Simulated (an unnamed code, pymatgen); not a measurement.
## What does ZnSi₃Pt look like in a diffractometer?

Space group I4mm (no. 107), a = 3.8546 Å, c = 10.7499 Å.

| site | atom | x | y | z |
| --- | --- | --- | --- | --- |
| 2a | Pt | 1/2 | 1/2 | 0.1213 |
| 2a | Zn | 0 | 0 | 0.0358 |
| 4b | Si | 1/2 | 0 | 0.2611 |
| 2a | Si | 0 | 0 | 0.4014 |

The structure is made up (other elements in a known structure type) and was relaxed with DFT (r2SCAN) in that symmetry; it need not be stable.

Q: Which lines appear with neutrons of λ = 1.5402 Å between 5° and 80°, and how strong are they (lines of intensity 0.5 or more; no thermal factor)?

| 2θ (°) | d (Å) | I | hkl |
| --- | --- | --- | --- |
| 16.475 | 5.3750 | 18.8 | 002 |
| 24.508 | 3.6284 | 21.7 | 101 |
| 32.824 | 2.7256 | 24.4 | 110 |
| 33.303 | 2.6875 | 2.6 | 004 |
| 34.127 | 2.6244 | 52.1 | 103 |
| 36.938 | 2.4309 | 100.0 | 112 |
| 47.103 | 1.9273 | 79.3 | 200 |
| 47.459 | 1.9137 | 60.9 | 114 |
| 48.427 | 1.8777 | 64.2 | 105 |
| 50.236 | 1.8142 | 9.4 | 202 |
| 50.913 | 1.7917 | 6.8 | 006 |
| 53.802 | 1.7021 | 10.5 | 211 |
| 58.905 | 1.5662 | 3.9 | 204 |
| 59.438 | 1.5534 | 40.2 | 213 |
| 61.911 | 1.4972 | 2.5 | 116 |
| 65.340 | 1.4266 | 13.5 | 107 |
| 68.817 | 1.3628 | 44.1 | 220 |
| 69.864 | 1.3449 | 73.3 | 215 |
| 69.934 | 1.3437 | 11.5 | 008 |
| 71.319 | 1.3210 | 5.5 | 222 |
| 71.870 | 1.3122 | 16.3 | 206 |
| 74.261 | 1.2758 | 3.3 | 301 |
| 78.364 | 1.2189 | 12.1 | 310 |
| 78.631 | 1.2155 | 2.6 | 224 |
| 79.097 | 1.2095 | 13.7 | 303 |
| 79.429 | 1.2052 | 1.6 | 118 |

The strongest lines are 112 at 36.94°, 200 at 47.10° and 215 at 69.86°. These are simulated lines (pymatgen; kinematic powder neutron diffraction, constant wavelength, bound coherent scattering lengths of natural elements, Lorentz factor 1/(sin² θ cos θ), nuclear scattering alone).

Intensity goes as |F|² × multiplicity × Lorentz factor, with F = Σ b exp(−B s²) × Σ exp 2πi(hx + ky + lz) over the elements, s = sin θ/λ (b in fm):

| hkl | s (Å⁻¹) | Pt: b·T × phase sum | Zn: b·T × phase sum | Si: b·T × phase sum | abs F | m | L | I |
| --- | --- | --- | --- | --- | --- | --- | --- | --- |
| 112 | 0.206 | 9.60 × (0.09+2.00i) | 5.68 × (1.80+0.87i) | 4.15 × (4.61-1.34i) | 35.5 | 8 | 10.5 | 100.0 |
| 101 | 0.138 | 9.60 × (-1.45-1.38i) | 5.68 × (1.95+0.45i) | 4.15 × (-1.63+1.16i) | 11.2 | 8 | 22.7 | 21.7 |
| 004 | 0.186 | 9.60 × (-1.99+0.18i) | 5.68 × (1.24+1.57i) | 4.15 × (2.27-0.14i) | 10.4 | 2 | 12.7 | 2.6 |

For 112, |F| is 64 % of what all atoms in phase would give; for 004 it is 19 %.

What the underlying runs cost (ZnSi3Pt), all on 4 threads of Arm Neoverse V2, shared host:

| program | run | level | atoms | k-mesh | cutoff | wall time |
| --- | --- | --- | --- | --- | --- | --- |
| pymatgen | neutron powder pattern | – | – | – | – | 1.1 s |
| unnamed code | cell relaxation | r2SCAN | 5 | 10×10×10 | 500 eV | 2.1 min |

[A formula made up here can match a known compound.]
